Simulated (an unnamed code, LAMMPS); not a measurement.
# Molecular dynamics of glassy 54P2O5-23K2O-23MgO (mol %) (64 atoms), part 2 of 3

Aim: follow glassy 54P2O5-23K2O-23MgO (mol %) (64 atoms) for a short time with forces from DFT, then look at structure and electrons in the last frame.

unnamed code; Kohn-Sham DFT, PBE, PAW (set soft_2), plane waves.

The cell: 14 P, 6 K, 3 Mg and 41 O. The quench rate of 6 K/ps is many orders above laboratory rates. The network of bonds at the start is that of the classical potential that made the cell. Only the Γ point is sampled, in a cell whose shortest periodic width is 10 Å.

So far. Step 3 (Dynamics at 400 K): Mean square displacement from the first frame to the last: P 0.21 Å², K 1.6 Å², Mg 0.72 Å², O 0.37 Å².

**3. Dynamics at 400 K (continued)**

Mean square displacement against time lag:

```
time lag (fs)   K (Å²)  Mg (Å²)   O (Å²)   P (Å²)
          1.0   3.9e-5   4.1e-5   7.4e-5   3.9e-5
          9.0  0.00319  0.00330  0.00557  0.00290
         18.0   0.0127   0.0124   0.0186  0.00930
         35.0   0.0471   0.0382   0.0482   0.0210
         44.0   0.0728   0.0525   0.0645   0.0261
         53.0    0.103   0.0654   0.0804   0.0314
         61.0    0.132   0.0758   0.0948   0.0373
         70.0    0.167   0.0868    0.113   0.0459
         87.0    0.239    0.107    0.148   0.0636
         96.0    0.279    0.119    0.164   0.0719
        105.0    0.320    0.131    0.178   0.0791
        113.0    0.357    0.142    0.189   0.0849
        122.0    0.398    0.154    0.198   0.0914
        139.0    0.476    0.172    0.212    0.103
        148.0    0.517    0.179    0.217    0.108
        157.0    0.558    0.183    0.222    0.113
        165.0    0.594    0.184    0.225    0.117
        174.0    0.635    0.185    0.228    0.122
        191.0    0.711    0.186    0.232    0.129
        200.0    0.752    0.187    0.234    0.131
        209.0    0.793    0.188    0.237    0.134
```

Over the second half of 417 fs the temperature averages 427 K, falling from about 502 to 373 K (means over the first and last quarter of that half). The conserved energy stays within 0.21 meV/atom, peak to peak. From first frame to last K has the largest mean square displacement, 1.6 Å² at the end; the farthest move is 1.77 Å. The run spans 0.42 ps, too short for its means to be equilibrium values.

**4. Local order late in the run**

The g(r) is a mean over the second half; what follows it is taken at the last frame.

Density 2.51 g/cm³, 14.44 Å³ an atom.

Mean of 14 frames. Pair distribution functions g(r), in bins of 0.2 Å:

```
r (Å)  total   O-O   O-P   O-K  O-Mg   P-P   P-K
 1.40   1.10  0.00  3.94  0.00  0.00  0.00  0.00
 1.60   2.69  0.00  9.59  0.00  0.00  0.00  0.00
 1.80   0.34  0.00  1.03  0.00  0.81  0.00  0.00
 2.00   0.28  0.00  0.05  0.00  4.49  0.00  0.00
 2.20   0.20  0.02  0.01  0.00  3.13  0.00  0.00
 2.40   0.79  1.52  0.01  0.81  1.03  0.00  0.00
 2.60   1.92  4.06  0.04  1.79  0.35  0.11  0.00
 2.80   0.72  0.87  0.08  2.33  0.36  0.66  0.00
 3.00   0.80  0.96  0.22  1.33  0.39  2.84  0.23
 3.20   0.99  1.05  0.61  1.24  0.42  2.10  0.98
 3.40   0.94  0.82  1.02  0.58  0.46  0.29  2.35
 3.60   1.00  0.71  1.43  0.58  0.60  0.04  2.29
 3.80   1.08  0.66  1.76  0.80  1.25  0.29  1.95
 4.00   1.23  0.68  2.14  0.73  1.79  1.15  1.60
 4.20   1.09  0.76  1.43  0.83  1.64  1.90  1.34
 4.40   0.96  0.91  0.82  1.04  1.43  1.35  1.03
 4.60   1.03  1.22  0.57  1.34  1.50  1.05  1.05
 4.80   1.08  1.36  0.62  1.33  1.16  0.70  1.08
```

Bonds by pair of elements; cutoffs follow the first minimum of g(r), held within bounds set by covalent radii, and pairs that aren't listed don't count as bonded:

```
pair A-B  cutoff (Å)  bonds  mean length (Å)  spread (Å)  shortest (Å)  B about A  A about B
     O-P        2.11     56             1.57       0.091          1.44       1.37          4
     O-K        3.15     34             2.78       0.198          2.35      0.829       5.67
    O-Mg        2.68     14             2.10        0.15          1.83      0.341       4.67
```

The cutoff for O-K falls short of the minimum of g(r), so counts run low and odd coordinations can be artefacts.

How many atoms have how many bonded neighbours:

```
element  mean   2   3   4  5  6  8
      K  5.67   0   0   2  0  3  1
     Mg  4.67   0   0   1  2  0  0
      O  2.54  21  18   2  0  0  0
      P     4   0   0  14  0  0  0
```

Bond angles, per cent of each kind in bins of 5°:

```
angle (°)  O-K-O  O-P-O  K-O-P  O-Mg-O  P-O-P
    50–55    8.2    0.0    0.0     0.0    0.0
    55–60    4.7    0.0    0.0     0.0    0.0
    60–65    2.4    0.0    0.0     0.0    0.0
    65–70    9.4    0.0    0.0     0.0    0.0
    70–75    5.9    0.0    0.0     3.9    0.0
    75–80    4.7    0.0    0.0     3.9    0.0
    80–85    2.4    0.0    2.6    15.4    0.0
    85–90    3.5    0.0   10.5     7.7    0.0
    90–95    5.9    2.4   10.5     0.0    0.0
   95–100    5.9    7.1    7.9    19.2    0.0
  100–105    3.5   22.6    7.9     7.7    0.0
  105–110    2.4   25.0    7.9    11.5    0.0
  110–115    4.7   22.6    0.0     0.0    6.7
  115–120    2.4   13.1    7.9    11.5    0.0
  120–125    5.9    4.8   13.2     0.0   13.3
  125–130    2.4    1.2    5.3     0.0    6.7
  130–135    5.9    1.2   10.5     3.9   13.3
  135–140    7.1    0.0    5.3     3.9    6.7
  140–145    4.7    0.0    5.3     3.9   13.3
  145–150    1.2    0.0    2.6     0.0   20.0
  150–155    2.4    0.0    0.0     0.0    6.7
  155–160    4.7    0.0    0.0     0.0    0.0
  160–165    0.0    0.0    0.0     3.9    6.7
  165–170    0.0    0.0    0.0     3.9    0.0
  170–175    0.0    0.0    2.6     0.0    6.7
```

Bond angles (no mean is given where the spread exceeds 20°):

```
 angle  count  mean (°)  spread (°)
 O-K-O     85         -           -
 O-P-O     84       109         7.5
 K-O-P     38         -           -
O-Mg-O     26         -           -
 P-O-P     15       140        15.7
```

Oxygen atoms by the number of network formers (Si, P, Ge, B, Al, As, Ga) bound to them:

```
network formers bound to O  O atoms  per cent
                         0        0         0
                         1       26      63.4
                         2       15      36.6
```

Network units: each former by its oxygen neighbours and how many of them bridge to another former:

```
former  O neighbours  bridging O  atoms
     P             4           1      3
     P             4           2      6
     P             4           3      5
```

Bond length by coordination (bonds to H left out):

```
element  coordination  atoms  mean bond length (Å)
      K             4      2                  2.68
      K             6      3                  2.83
      K             8      1                  2.78
     Mg             4      1                  2.08
     Mg             5      2                  2.11
      O             2     21                  1.77
      O             3     18                  2.19
      O             4      2                  2.46
```

Rings of the network by King's shortest-path rule, up to 12 atoms, one path for each pair of neighbours; H, halogens, alkali and alkaline-earth atoms are left out, and the last column divides by all other atoms, bonded or not:

```
ring size (atoms)  rings  per network atom
                8      1             0.018
```

For some of the pairs, g(r) has its first main peak near 2.5 Å (O-O), 1.5 Å (O-P), 2.8 Å (O-K), 2.0 Å (O-Mg), 3.1 Å (P-P) and 3.4 Å (P-K). 37 % of the oxygens bridge two formers (P) and 63 % are non-bridging. The commonest P unit has 4 oxygens, 2 of them shared with other formers (6 of 14 atoms). All rings counted have 8 atoms.

**5. Single point at the last frame**

The last frame is solved once more, with the analyses that the dynamics left out.

Contents of input.yaml:

```yaml
crystal:
  lattice:
    - [9.73953, 0.0, 0.0]
    - [0.0, 9.73953, 0.0]
    - [0.0, 0.0, 9.73953]
  atoms:
    - { symbol: P, position: [0.16084, 0.20734, 0.97723] }
    - { symbol: P, position: [0.64991, 0.52534, 0.81488] }
    - { symbol: P, position: [0.8357, 0.79232, 0.87828] }
    - { symbol: P, position: [0.16361, 0.70385, 0.83753] }
    - { symbol: P, position: [0.08685, 0.42501, 0.34125] }
    - { symbol: P, position: [0.08325, 0.49883, 0.03422] }
    - { symbol: P, position: [0.78272, 0.72922, 0.46028] }
    - { symbol: P, position: [0.57294, 0.39686, 0.08499] }
    - { symbol: P, position: [0.19978, 0.22639, 0.70411] }
    - { symbol: P, position: [0.4325, 0.87303, 0.89478] }
    - { symbol: P, position: [0.52381, 0.06638, 0.36341] }
    - { symbol: P, position: [0.50521, 0.84184, 0.58584] }
    - { symbol: P, position: [0.42871, 0.57851, 0.27055] }
    - { symbol: P, position: [0.23096, 0.16788, 0.27294] }
    - { symbol: K, position: [0.1986, 0.87431, 0.14014] }
    - { symbol: K, position: [0.15573, 0.83241, 0.47025] }
    - { symbol: K, position: [0.91344, 0.05556, 0.62776] }
    - { symbol: K, position: [0.93952, 0.48908, 0.65082] }
    - { symbol: K, position: [0.84529, 0.13644, 0.25115] }
    - { symbol: K, position: [0.772, 0.18066, 0.89555] }
    - { symbol: Mg, position: [0.37627, 0.51439, 0.6135] }
    - { symbol: Mg, position: [0.64454, 0.42552, 0.39741] }
    - { symbol: Mg, position: [0.64552, 0.79051, 0.14635] }
    - { symbol: O, position: [0.4143, 0.99928, 0.97232] }
    - { symbol: O, position: [0.77159, 0.78335, 0.31853] }
    - { symbol: O, position: [0.22648, 0.32467, 0.3107] }
    - { symbol: O, position: [0.25664, 0.16435, 0.11289] }
    - { symbol: O, position: [0.25782, 0.82892, 0.85585] }
    - { symbol: O, position: [0.02779, 0.14635, 0.00728] }
    - { symbol: O, position: [0.3891, 0.74787, 0.55602] }
    - { symbol: O, position: [0.53364, 0.58064, 0.72883] }
    - { symbol: O, position: [0.7652, 0.65713, 0.81208] }
    - { symbol: O, position: [0.83226, 0.81015, 0.03298] }
    - { symbol: O, position: [0.1912, 0.08788, 0.63377] }
    - { symbol: O, position: [0.26385, 0.17909, 0.86495] }
    - { symbol: O, position: [0.49558, 0.75149, 0.96322] }
    - { symbol: O, position: [0.42836, 0.45203, 0.15138] }
    - { symbol: O, position: [0.60083, 0.19285, 0.40977] }
    - { symbol: O, position: [0.44549, 0.49869, 0.41597] }
    - { symbol: O, position: [0.12516, 0.5208, 0.45061] }
    - { symbol: O, position: [0.05386, 0.28061, 0.74663] }
    - { symbol: O, position: [0.20283, 0.61979, 0.72012] }
    - { symbol: O, position: [0.0096, 0.75742, 0.83472] }
    - { symbol: O, position: [0.18154, 0.62185, 0.98954] }
    - { symbol: O, position: [0.54491, 0.26689, 0.0146] }
    - { symbol: O, position: [0.96131, 0.3333, 0.35912] }
    - { symbol: O, position: [0.9541, 0.48419, 0.96469] }
    - { symbol: O, position: [0.49779, 0.89836, 0.7413] }
    - { symbol: O, position: [0.90749, 0.77481, 0.5352] }
    - { symbol: O, position: [0.56015, 0.64951, 0.23667] }
    - { symbol: O, position: [0.63557, 0.5156, 0.97248] }
    - { symbol: O, position: [0.08057, 0.51081, 0.19961] }
    - { symbol: O, position: [0.4744, 0.97461, 0.49239] }
    - { symbol: O, position: [0.72538, 0.40085, 0.7722] }
    - { symbol: O, position: [0.1174, 0.0685, 0.3135] }
    - { symbol: O, position: [0.30899, 0.67216, 0.25656] }
    - { symbol: O, position: [0.37232, 0.1174, 0.32759] }
    - { symbol: O, position: [0.18216, 0.37428, 0.99943] }
    - { symbol: O, position: [0.30447, 0.32637, 0.64093] }
    - { symbol: O, position: [0.65656, 0.81092, 0.55876] }
    - { symbol: O, position: [0.74409, 0.57946, 0.48566] }
    - { symbol: O, position: [0.81028, 0.91476, 0.7948] }
    - { symbol: O, position: [0.57158, 0.96946, 0.25159] }
    - { symbol: O, position: [0.67627, 0.38886, 0.20215] }
kpoints:
  mp_grid: { grid: [1, 1, 1] }
hamiltonian:
  xc: pbe
scf:
  occupations: { method: gaussian, width: 0.05 }
output:
  forces: true
  stress: true
  populations: true
  dos:
    method: { smearing: { sigma: 0.08 } }
    de: 0.1
    projected: { site_lists: { K: [K], Mg: [Mg], O: [O], P: [P] } }
  eigenvalues: true
  write_density: true
  write_potential: true
  volumetric_format: npy
```

Run with:

```
> dft run input.yaml --threads 4 --pin off --max-ram 8192MiB --backend cpu --events-out ev --progress --plain --runs-dir out
```

Numbers of over 12 decimals in the logs are rounded to 6 here.

Output:

```text
[...]
Crystal: 64 atoms, lattice volume = 923.877 Å³
Basis set: ecut = 420 eV, 17941 PW (Γ), exchange–correlation on 144×144×144 points (8 copies of the dense FFT grid, shifted against one another)
Bands: 264, of which v1, the nominal top of the filled ones, is band 200 counted from 1 (199 counted from 0)
Symmetry: 1 space group operations
[...]
k-points: 1
[...]
SCF iter   1: F=—  HF=-48875.800950 eV  |F-HF|=—  |Δ(HF+E_count)|=         —  Δρ=2.77e-3  dr2=7.17e-2  ethr=1.77e-3  ⟨swp⟩=7.0  Hψ=1327  notcnv=0  defer=45
[...]
SCF iter   9: F=-48875.799534 eV  HF=-48875.799534 eV  |F-HF|=1.90e-8  |Δ(HF+E_count)|=   5.36e-8  Δρ=2.22e-6  dr2=4.64e-8  ethr=2.50e-11  ⟨swp⟩=24.0  Hψ=3017  notcnv=0
SCF 1 converged in 9 iterations: F = -48875.799534 eV  dr2 = 4.64e-8
[...]
SCF converged after 9 iterations
Free energy (F): -48875.799534 eV
[...]
Internal energy: -48875.799534 eV  (E = F + TS)
E sigma→0 (E₀):  -48875.799534 eV
Fermi energy:    5.385793 eV
[...]
--- Forces (eV/Å), atoms counted from 1 ---
  atom   1  P      1.80567743     2.35062648     2.56338519
  atom   2  P      1.14374107     1.38312041    -0.67829280
  atom   3  P      1.09885721    -2.04666115    -0.29232278
  atom   4  P     -1.51868088     0.21017923     1.48570696
  atom   5  P     -0.89484578    -1.52129502     0.27354177
  atom   6  P      1.56605092    -1.25656061     1.49110016
  atom   7  P     -0.56552812    -0.46957660     0.79179345
  atom   8  P     -0.20081724     0.68921552     0.76672707
  atom   9  P     -0.92220475    -0.64983025    -1.10030433
  atom  10  P     -0.70833074    -0.91169567    -1.08080312
  atom  11  P     -0.32830728    -0.71927838     0.00823139
  atom  12  P     -0.52626274     0.53023378    -0.22722824
  atom  13  P     -0.24377942    -0.60151946     0.92836078
  atom  14  P     -0.53957557    -0.90030011    -0.19445742
[...]
atom  63  O      0.29814041     1.10974821     0.34027875
  atom  64  O      0.46914281     0.20434450    -0.17497397
  max |Σ_I F_I| component: 7.87e-5 eV/Å
--- Stress (GPa, compression-positive) ---
        0.693776      -1.157174       1.024345
       -1.157176       1.218288       0.496690
        1.024346       0.496691       1.749562
  P = ⅓ Tr σ = 1.2205 GPa (12.205 kbar)
--- Band table (eV) ---
[...]
--- Löwdin populations: 64 sites ---
  site symbol       q [e]
     0      P      2.8427
     1      P      2.8302
     2      P      2.8759
[...]
63      O      6.9558
  spilling = 0.014765 (of n_electrons = 400.000000)
```

Wall time 6 s (4 threads of Intel Xeon Platinum 8488C (Sapphire Rapids), shared host); peak memory 1.1 GiB.

Read from the output:

```yaml
free_energy: -48875.7995 eV
free_energy_per_atom: -763.6844 eV/atom
scf_cycles: 9
pressure: 1.221 GPa
r_m_s_force_component: 0.7999 eV/Å
longest_force: 3.919 eV/Å
fermi_energy: 5.386 eV
spacing_of_highest_filled_and_lowest_empty_level: 3.476 eV
spilling_of_the_projection: 0.01477
```

Length of the force by element:

```
element  coordination  atoms  mean length of the force (eV/Å)  spread   least  most
      K           all      6                            0.498   0.276   0.182  1.04
     Mg           all      3                            0.838   0.319   0.395  1.14
      O           all     41                             1.15   0.600  0.0312  3.52
      P           all     14                             1.69   0.822   0.781  3.92
```

Löwdin charges by element (they lack the spilled electrons, 0.092 e an atom on average):

```
element  coordination  atoms  mean charge (e)  spread  least    most
      K           all      6            0.841  0.0169  0.810   0.863
     Mg           all      3             1.64   0.002   1.64    1.64
      O           all     41           -0.830  0.0891  -1.01  -0.665
      P           all     14             2.14  0.0374   2.06    2.20
```

Density of states as counts of states in windows of 1 eV (from the Fermi level), total and the larger projections:

```
from (eV)  to (eV)  total   O p  P p  O s
      -10       -9    2.9   1.9  0.4  0.3
       -9       -8   16.4  11.0  1.7  2.4
       -8       -7   23.4  17.0  2.6  2.6
       -7       -6   33.5  27.2  2.8  2.3
       -6       -5   32.6  28.4  1.6  1.3
       -5       -4   40.4  37.2  1.4  0.5
       -4       -3   41.4  39.0  0.9  0.2
       -3       -2   24.6  23.7  0.3  0.1
       -2       -1    2.7   2.6  0.0  0.0
       -1        1    0.0   0.0  0.0  0.0
        1        2    2.0   0.1  0.1  0.5
        2        3    2.0   0.3  0.3  0.3
        3        4   10.1   1.7  1.8  1.2
        4        5   22.8   3.6  6.0  1.8
```

The curve was stored every 0.100 eV, coarse against its broadening of 0.08 eV, so these counts are rough.

Between -26 and -10 eV lie 146 more states.

The stored curve holds about 364 of the 400 electrons; the rest, give or take the few that broadening carries across the Fermi level, lie in deeper levels below its range.

The levels nearest the highest filled one (over half full), pooled over k-points and spins:

```
level less the highest filled one (eV)  occupation
                                -0.829           2
                                -0.813           2
                                -0.513           2
                                -0.456           2
                                -0.311           2
                                     0           2
                                  3.48           0
                                  4.49           0
                                  4.97           0
                                  5.23           0
                                  5.33           0
                                  5.51           0
```

[end of part 2 of 3]

[Logs are printed without paths, hosts, clocks, repeated set-up lines and the standing remarks that a program may print on its own settings, such as how far it seeks lower states.]

[Hosts, paths, dates, database ids (printed as entryN), source tags and the programs' standing remarks are cut or masked in the printed files.]
